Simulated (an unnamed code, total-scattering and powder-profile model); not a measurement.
**Cell from a noisy scan: Be2Ni3Pb**

Simulated profile: kinematic lines, pseudo-Voigt shape with a Gaussian part from the instrument and a Lorentzian part 0.9λ/(D cos θ) + 4ε tan θ from the sample; no absorption or asymmetry.

Set-up: Co Kα1+Kα2 X-rays, λ = 1.789 Å (Kα1); 5° to 120° in steps of 0.01°; instrument width H² = U tan²θ + V tan θ + W with U = 0.0278, V = -0.00166, W = 0.00731 deg²; strongest peak 100000 counts, Poisson noise, background 2 % of it at low angle. The phase is pure Be2Ni3Pb. The structure is made up (other elements in a known structure type) and was relaxed with DFT (PBEsol) in that symmetry; it need not be stable. Peaks picked from the smoothed scan:

```tsv
2θ (°)	height	FWHM (°)
24.276	44.3	0.431
39.084	100.0	0.477
42.708	13.1	0.459
49.725	51.4	0.520
53.165	41.7	0.520
62.707	8.1	0.584
67.599	5.0	1.275
68.227	4.8	0.271
75.763	20.1	0.668
78.799	3.8	1.007
83.958	15.0	0.733
86.039	7.7	0.615
93.487	5.9	0.807
99.158	3.2	1.254
106.511	7.7	1.094
107.780	4.5	0.436
114.459	3.4	1.070
118.851	3.6	1.003
```

Picked widths are read at half the prominence, so those of peaks with close neighbours or at the end of the range are artefacts. Each line has a Kα2 partner, which isn't picked apart here.

Q: What cell do the peaks give, and how far can it be trusted?

On hexagonal axes (1/d² = 4(h² + hk + k²)/(3a²) + l²/c²) the peaks free of neighbours at other d are 24.276° = 100, 39.084° = 101, 42.708° = 110, 49.725° = 200, 53.165° = 111, 62.707° = 002, 75.763° = 211, 83.958° = 202, 86.039° = 301, 93.487° = 220, 114.459° = 400, 118.851° = 113. Least squares on the picked positions gives a = 4.9132 Å, c = 3.4393 Å, r.m.s. 0.0090° in 2θ. The other picked peaks are weak, overlap or lie at the end of the range, and are left out of the fit. Where Kα1 and Kα2 aren't resolved the maximum lies above the Kα1 position, which biases the cell low.

The simulation used a = 4.9159 Å, c = 3.4407 Å in P6/mmm, with crystallites of 25 nm and microstrain 0.0005; 22 lines above 0.2 % of the strongest lie in the range and 18 maxima were picked. The fitted edges miss the true ones by up to 0.0027 Å.

In the true structure no condition holds for general hkl: the lattice is primitive. The space group sets no further condition on zones or rows. Absences alone leave P3, P-3, P312, P321, P3m1, P31m, P-31m, P-3m1, P6, P-6, P6/m, P622, P6mm, P-6m2, P-62m and P6/mmm; intensities must choose among them. The listed lines don't settle it: they also obey conditions that the true group lacks (for one, 00l: l=2n), since the lines that break them are weak, overlapped or out of range. Groups such as P6_3, P6_3/m and P6_322, each with conditions of its own, can't be excluded from this list.

The run (unnamed code, cell relaxation, PBEsol, spin-polarised, Be2Ni3Pb, 6 atoms, k-mesh 7×7×7, cutoff 420 eV) took 30 s on 4 threads of Arm Neoverse V1, shared host.

[Logs are printed without paths, hosts, clocks, repeated set-up lines and the standing remarks that a program may print on its own settings, such as how far it seeks lower states.]

[A formula made up here can match a known compound.]
